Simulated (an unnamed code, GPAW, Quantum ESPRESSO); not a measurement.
# The valence band of CdS as photoemission sees it, part 4 of 8

Wanted: projected DOS of CdS, weighted into photoemission and X-ray emission spectra, at several levels of theory.

unnamed code, Quantum ESPRESSO 7.5 and GPAW 26.7.0; DFT, PBE, plane-wave PAW, default files, scalar-relativistic (the session's first sound run).

So far. Step 2 (Self-consistent run, DOS and bands): At this level the gap is 1.20 eV on the path. Step 4 (The same cell in Quantum ESPRESSO): At this level the gap is 1.16 eV on the k-mesh of the self-consistent run, which can miss the band edges.

The database entry behind the starting cell differs from later determinations by our own check (about 0.35 % long), so it need not match the best structure at ambient conditions.

## Step 5: Quantum ESPRESSO: denser mesh

Level of this step: DFT, PBE, plane waves, ultrasoft GBRV pseudopotentials, scalar-relativistic (Quantum ESPRESSO).

The levels for the density of states are solved on the fixed potential, without another SCF cycle.

Input file nscf.in:

```
&control
  calculation = 'nscf'
  prefix = 'pes'
  outdir = './tmp'
  pseudo_dir = './pp'
  verbosity = 'high'
/
&system
  ibrav = 0
  nat = 4
  ntyp = 2
  ecutwfc = 40.0
  ecutrho = 200.0
  occupations = 'smearing'
  nbnd = 30
  smearing = 'fd'
  degauss = 0.00147
/
&electrons
  conv_thr = 2.4e-08
  mixing_beta = 0.5
  electron_maxstep = 120
  diago_full_acc = .true.
/
ATOMIC_SPECIES
Cd 112.4140 cd_pbe_v1.uspp.F.UPF
S 32.0600 s_pbe_v1.4.uspp.F.UPF
CELL_PARAMETERS angstrom
 4.150000000 0.000000000 0.000000000
 -2.075000000 3.594005426 0.000000000
 0.000000000 0.000000000 6.737000000
ATOMIC_POSITIONS crystal
Cd 0.666666667 0.333333333 0.500000000
Cd 0.333333333 0.666666667 0.000000000
S 0.666666667 0.333333333 0.875000000
S 0.333333333 0.666666667 0.375000000
K_POINTS automatic
12 12 6 0 0 0
```

Started as:

```bash
OMP_NUM_THREADS=1 mpirun -n 4 pw.x -nk 4 -in nscf.in > nscf.out
```

What it wrote:

```text
[banner, memory and clock lines left out]
Program PWSCF v.7.5 starts

          URL

     Atomic positions and unit cell read from directory:
     ./tmp/pes.save/

     Message from routine setup:
     using ibrav=0 with symmetry is DISCOURAGED, use correct ibrav instead

     G-vector sticks info

     bravais-lattice index     =            0
     lattice parameter (alat)  =       7.8424  a.u.
     unit-cell volume          =     678.0941 (a.u.)^3
     number of atoms/cell      =            4
     number of atomic types    =            2
     number of electrons       =        36.00
     number of Kohn-Sham states=           30
     kinetic-energy cutoff     =      40.0000  Ry
     charge density cutoff     =     200.0000  Ry
     Exchange-correlation=  SLA  PW   PBX  PBC
                           (   1   4   3   4   0   0   0)

     celldm(1)=   7.842363  celldm(2)=   0.000000  celldm(3)=   0.000000
     celldm(4)=   0.000000  celldm(5)=   0.000000  celldm(6)=   0.000000

     crystal axes: (cart. coord. in units of alat)
               a(1) = (   1.000000   0.000000   0.000000 )
               a(2) = (  -0.500000   0.866025   0.000000 )
               a(3) = (   0.000000   0.000000   1.623373 )

     reciprocal axes: (cart. coord. in units 2 pi/alat)
               b(1) = (  1.000000  0.577350 -0.000000 )
               b(2) = (  0.000000  1.154701  0.000000 )
               b(3) = (  0.000000 -0.000000  0.616001 )

     PseudoPot. # 1 for Cd read from file:
     ./pp/cd_pbe_v1.uspp.F.UPF
     Pseudo is Ultrasoft + core correction, Zval = 12.0
     Generated by new atomic code, or converted to UPF format
     Using radial grid of  889 points,  6 beta functions with:
                l(1) =   0
                l(2) =   0
                l(3) =   1
                l(4) =   1
                l(5) =   2
                l(6) =   2
     Q(r) pseudized with  6 coefficients,  rinner =    1.000   1.000   1.000
                                                       1.000   1.000

     PseudoPot. # 2 for S  read from file:
     ./pp/s_pbe_v1.4.uspp.F.UPF
     Pseudo is Ultrasoft + core correction, Zval =  6.0
     Generated by new atomic code, or converted to UPF format
     Using radial grid of  907 points,  6 beta functions with:
                l(1) =   0
                l(2) =   0
                l(3) =   1
                l(4) =   1
                l(5) =   2
                l(6) =   2
     Q(r) pseudized with  8 coefficients,  rinner =    1.300   1.300   1.300
                                                       1.300   1.300

     atomic species   valence    mass     pseudopotential
     Cd               12.00   112.41400     Cd( 1.00)
     S                 6.00    32.06000     S ( 1.00)

     12 Sym. Ops. (no inversion) found ( 6 have fractional translation)

                                    s                        frac. trans.

      isym =  1     identity

 cryst.   s( 1) = (     1          0          0      )
                  (     0          1          0      )
                  (     0          0          1      )

 cart.    s( 1) = (  1.0000000  0.0000000  0.0000000 )
                  (  0.0000000  1.0000000  0.0000000 )
                  (  0.0000000  0.0000000  1.0000000 )

      isym =  2     180 deg rotation - cart. axis [0,0,1]

 cryst.   s( 2) = (    -1          0          0      )    f =(  0.0000000 )
                  (     0         -1          0      )       (  0.0000000 )
                  (     0          0          1      )       (  0.5000000 )

 cart.    s( 2) = ( -1.0000000 -0.0000000  0.0000000 )    f =(  0.0000000 )
                  (  0.0000000 -1.0000000  0.0000000 )       (  0.0000000 )
                  (  0.0000000  0.0000000  1.0000000 )       (  0.8116867 )

      isym =  3      60 deg rotation - cryst. axis [0,0,1]

 cryst.   s( 3) = (     1          1          0      )    f =( -0.0000000 )
                  (    -1          0          0      )       (  0.0000000 )
                  (     0          0          1      )       (  0.5000000 )

 cart.    s( 3) = (  0.5000000 -0.8660254  0.0000000 )    f =( -0.0000000 )
                  (  0.8660254  0.5000000  0.0000000 )       (  0.0000000 )
                  (  0.0000000  0.0000000  1.0000000 )       (  0.8116867 )

      isym =  4      60 deg rotation - cryst. axis [0,0,-1]

 cryst.   s( 4) = (     0         -1          0      )    f =( -0.0000000 )
                  (     1          1          0      )       (  0.0000000 )
                  (     0          0          1      )       (  0.5000000 )

 cart.    s( 4) = (  0.5000000  0.8660254  0.0000000 )    f =( -0.0000000 )
                  ( -0.8660254  0.5000000  0.0000000 )       (  0.0000000 )
                  (  0.0000000  0.0000000  1.0000000 )       (  0.8116867 )

      isym =  5     120 deg rotation - cryst. axis [0,0,1]

 cryst.   s( 5) = (     0          1          0      )
                  (    -1         -1          0      )
                  (     0          0          1      )

 cart.    s( 5) = ( -0.5000000 -0.8660254  0.0000000 )
                  (  0.8660254 -0.5000000  0.0000000 )
                  (  0.0000000  0.0000000  1.0000000 )

      isym =  6     120 deg rotation - cryst. axis [0,0,-1]

 cryst.   s( 6) = (    -1         -1          0      )
                  (     1          0          0      )
                  (     0          0          1      )

 cart.    s( 6) = ( -0.5000000  0.8660254  0.0000000 )
                  ( -0.8660254 -0.5000000  0.0000000 )
                  (  0.0000000  0.0000000  1.0000000 )

      isym =  7     inv. 180 deg rotation - cart. axis [0,1,0]

 cryst.   s( 7) = (     1          0          0      )    f =( -0.0000000 )
                  (    -1         -1          0      )       (  0.0000000 )
                  (     0          0          1      )       (  0.5000000 )

 cart.    s( 7) = (  1.0000000 -0.0000000  0.0000000 )    f =( -0.0000000 )
                  (  0.0000000 -1.0000000  0.0000000 )       (  0.0000000 )
                  (  0.0000000  0.0000000  1.0000000 )       (  0.8116867 )

      isym =  8     inv. 180 deg rotation - cart. axis [1,0,0]

 cryst.   s( 8) = (    -1          0          0      )
                  (     1          1          0      )
                  (     0          0          1      )

 cart.    s( 8) = ( -1.0000000  0.0000000  0.0000000 )
                  (  0.0000000  1.0000000  0.0000000 )
                  (  0.0000000  0.0000000  1.0000000 )

      isym =  9     inv. 180 deg rotation - cryst. axis [1,-1,0]

 cryst.   s( 9) = (     0          1          0      )    f =( -0.0000000 )
[...]
1.0000   1.0000   1.0000   1.0000   1.0000   1.0000   1.0000   1.0000
     1.0000   1.0000   0.0000   0.0000   0.0000   0.0000   0.0000   0.0000
     0.0000   0.0000   0.0000   0.0000   0.0000   0.0000

          k = 0.0000 0.0000 0.1027 (  2887 PWs)   bands (ev):

    -6.8237  -6.4484  -2.1755  -2.1683  -2.1683  -2.0941  -2.0941  -1.7648
    -1.7648  -1.6867  -1.6867  -1.4866   1.4024   4.7482   4.7482   4.8706
     5.4127   5.4127   7.1444   8.2665  11.9327  11.9327  11.9666  12.8344
    12.8700  12.8700  15.5433  15.5433  16.0292  17.2571

     occupation numbers
     1.0000   1.0000   1.0000   1.0000   1.0000   1.0000   1.0000   1.0000
     1.0000   1.0000   1.0000   1.0000   1.0000   1.0000   1.0000   1.0000
     1.0000   1.0000   0.0000   0.0000   0.0000   0.0000   0.0000   0.0000
     0.0000   0.0000   0.0000   0.0000   0.0000   0.0000

          k = 0.0000 0.0000 0.2053 (  2888 PWs)   bands (ev):

    -6.7431  -6.5257  -2.1560  -2.1560  -2.1132  -2.1132  -2.1086  -1.7495
    -1.7453  -1.7453  -1.7003  -1.7003   2.1099   3.9562   4.8819   4.8819
     5.2651   5.2651   7.8618   8.3346  11.5791  12.0427  12.0427  12.1764
    12.5636  12.5636  16.1288  16.1288  16.2267  17.2765

     occupation numbers
     1.0000   1.0000   1.0000   1.0000   1.0000   1.0000   1.0000   1.0000
[...]
0.0000   0.0000   0.0000   0.0000   0.0000   0.0000

          k = 0.0000 0.0000-0.3080 (  2894 PWs)   bands (ev):

[...]
12.2586  12.2586  16.6604  16.6604  16.9553  16.9553

     occupation numbers
[...]
0.0000   0.0000   0.0000   0.0000   0.0000   0.0000

          k = 0.0000 0.0962 0.0000 (  2861 PWs)   bands (ev):

[...]
13.0711  13.1578  14.8453  15.2034  16.6827  17.1287

     occupation numbers
[...]
0.0000   0.0000   0.0000   0.0000   0.0000   0.0000

          k = 0.0000 0.0962 0.1027 (  2879 PWs)   bands (ev):

[...]
13.0161  13.0681  15.1235  15.4198  16.6576  17.3180

     occupation numbers
[...]
0.0000   0.0000   0.0000   0.0000   0.0000   0.0000

          k = 0.0000 0.0962 0.2053 (  2882 PWs)   bands (ev):

[...]
12.7042  12.7577  15.7246  16.0113  16.8776  17.2160

     occupation numbers
[...]
0.0000   0.0000   0.0000   0.0000   0.0000   0.0000

          k = 0.0000 0.0962-0.3080 (  2882 PWs)   bands (ev):

[...]
12.3903  12.3903  16.4332  16.4332  16.8461  16.8461

     occupation numbers
[...]
0.0000   0.0000   0.0000   0.0000   0.0000   0.0000

          k = 0.0000 0.1925 0.0000 (  2874 PWs)   bands (ev):

[...]
occupation numbers
[...]
k = 0.0000 0.1925 0.1027 (  2887 PWs)   bands (ev):

[...]
occupation numbers
[...]
k = 0.0000 0.1925 0.2053 (  2888 PWs)   bands (ev):

[...]
occupation numbers
[...]
k = 0.0000 0.1925-0.3080 (  2886 PWs)   bands (ev):

[...]
occupation numbers
[...]
k = 0.0000 0.2887 0.0000 (  2882 PWs)   bands (ev):

[...]
occupation numbers
[...]
k = 0.0000 0.2887 0.1027 (  2892 PWs)   bands (ev):

[...]
occupation numbers
[...]
k = 0.0000 0.2887 0.2053 (  2894 PWs)   bands (ev):

[...]
occupation numbers
[...]
k = 0.0000 0.2887-0.3080 (  2904 PWs)   bands (ev):

[...]
occupation numbers
[...]
k = 0.0000 0.3849 0.0000 (  2890 PWs)   bands (ev):

[...]
k = 0.0000 0.3849 0.1027 (  2890 PWs)   bands (ev):

[...]
k = 0.0000 0.3849 0.2053 (  2897 PWs)   bands (ev):

[...]
k = 0.0000 0.3849-0.3080 (  2906 PWs)   bands (ev):

[...]
k = 0.0000 0.4811 0.0000 (  2908 PWs)   bands (ev):

[...]
k = 0.0000 0.4811-0.3080 (  2898 PWs)   bands (ev):

[...]
k = 0.0000-0.5774 0.0000 (  2906 PWs)   bands (ev):

[...]
k = 0.0000-0.5774 0.1027 (  2914 PWs)   bands (ev):

[...]
k = 0.0000-0.5774 0.2053 (  2898 PWs)   bands (ev):

[...]
k = 0.0000-0.5774-0.3080 (  2904 PWs)   bands (ev):

[...]
k = 0.0833 0.1443-0.3080 (  2888 PWs)   bands (ev):

[...]
k = 0.0833 0.2406-0.3080 (  2900 PWs)   bands (ev):

[...]
k = 0.0833 0.3368-0.3080 (  2898 PWs)   bands (ev):

[...]
k = 0.0833 0.4330-0.3080 (  2894 PWs)   bands (ev):

[...]
k = 0.0833 0.5292-0.3080 (  2898 PWs)   bands (ev):

[...]
k = 0.1667 0.2887-0.3080 (  2912 PWs)   bands (ev):

[...]
k = 0.1667 0.3849-0.3080 (  2888 PWs)   bands (ev):

[...]
k = 0.1667 0.4811-0.3080 (  2896 PWs)   bands (ev):

[...]
k = 0.1667 0.5774-0.3080 (  2902 PWs)   bands (ev):

[...]
k = 0.2500 0.4330 0.1027 (  2902 PWs)   bands (ev):

[...]
k = 0.2500 0.4330 0.2053 (  2899 PWs)   bands (ev):

[...]
k = 0.2500 0.4330-0.3080 (  2892 PWs)   bands (ev):

[...]
k = 0.2500 0.5292 0.0000 (  2914 PWs)   bands (ev):

[...]
occupation numbers
[...]
k = 0.2500 0.5292 0.1027 (  2913 PWs)   bands (ev):

[...]
occupation numbers
[...]
k = 0.2500 0.5292 0.2053 (  2910 PWs)   bands (ev):

[...]
occupation numbers
[...]
k = 0.2500 0.5292-0.3080 (  2904 PWs)   bands (ev):

[...]
occupation numbers
[...]
k = 0.3333 0.5774 0.0000 (  2898 PWs)   bands (ev):

[...]
14.1005  14.1005  14.8219  16.5030  16.5030  16.5746

     occupation numbers
[...]
0.0000   0.0000   0.0000   0.0000   0.0000   0.0000

          k = 0.3333 0.5774 0.1027 (  2916 PWs)   bands (ev):

[...]
14.5941  14.5941  14.7833  15.8404  16.6035  16.6035

     occupation numbers
[...]
0.0000   0.0000   0.0000   0.0000   0.0000   0.0000

          k = 0.3333 0.5774 0.2053 (  2916 PWs)   bands (ev):

[...]
14.7157  14.9877  14.9877  15.0829  17.1595  17.1595

     occupation numbers
[...]
1.0000   1.0000   1.0000   1.0000   1.0000   1.0000   1.0000   1.0000
     1.0000   1.0000   0.0000   0.0000   0.0000   0.0000   0.0000   0.0000
     0.0000   0.0000   0.0000   0.0000   0.0000   0.0000

          k = 0.3333 0.5774-0.3080 (  2910 PWs)   bands (ev):

    -6.3265  -6.3265  -2.0041  -2.0041  -1.9803  -1.9803  -1.7661  -1.7661
    -1.7539  -1.7539  -1.1974  -1.1974   1.4783   1.4783   3.0706   3.0706
     4.3476   4.3476   9.8352   9.8352  11.5595  11.5595  11.9050  11.9050
    14.7498  14.7498  15.0446  15.0446  17.7297  17.7297

     occupation numbers
     1.0000   1.0000   1.0000   1.0000   1.0000   1.0000   1.0000   1.0000
     1.0000   1.0000   1.0000   1.0000   1.0000   1.0000   1.0000   1.0000
     1.0000   1.0000   0.0000   0.0000   0.0000   0.0000   0.0000   0.0000
     0.0000   0.0000   0.0000   0.0000   0.0000   0.0000

     the Fermi energy is     6.0742 ev
     (compare with:     6.0119 eV, computed in scf)

     XML data file, pseudopotentials, collected wavefunctions

```

This step gave:

| Item | Value |
| --- | --- |
| Fermi energy | 6.074 eV |

(Part 4 of 8 ends here.)

[Logs are printed without paths, hosts, clocks, repeated set-up lines and the standing remarks that a program may print on its own settings, such as how far it seeks lower states.]

[Hosts, paths, dates, database ids (printed as entryN), source tags and the programs' standing remarks are cut or masked in the printed files.]

[Maps of the electrostatic potential energy from the unnamed code leave out the sawtooth potential of an applied field or a dipole correction, so their vacuum need not be flat; work functions include it.]

[Peak lists hold at most the 14 tallest peaks of each spectrum; further lines can be left out.]
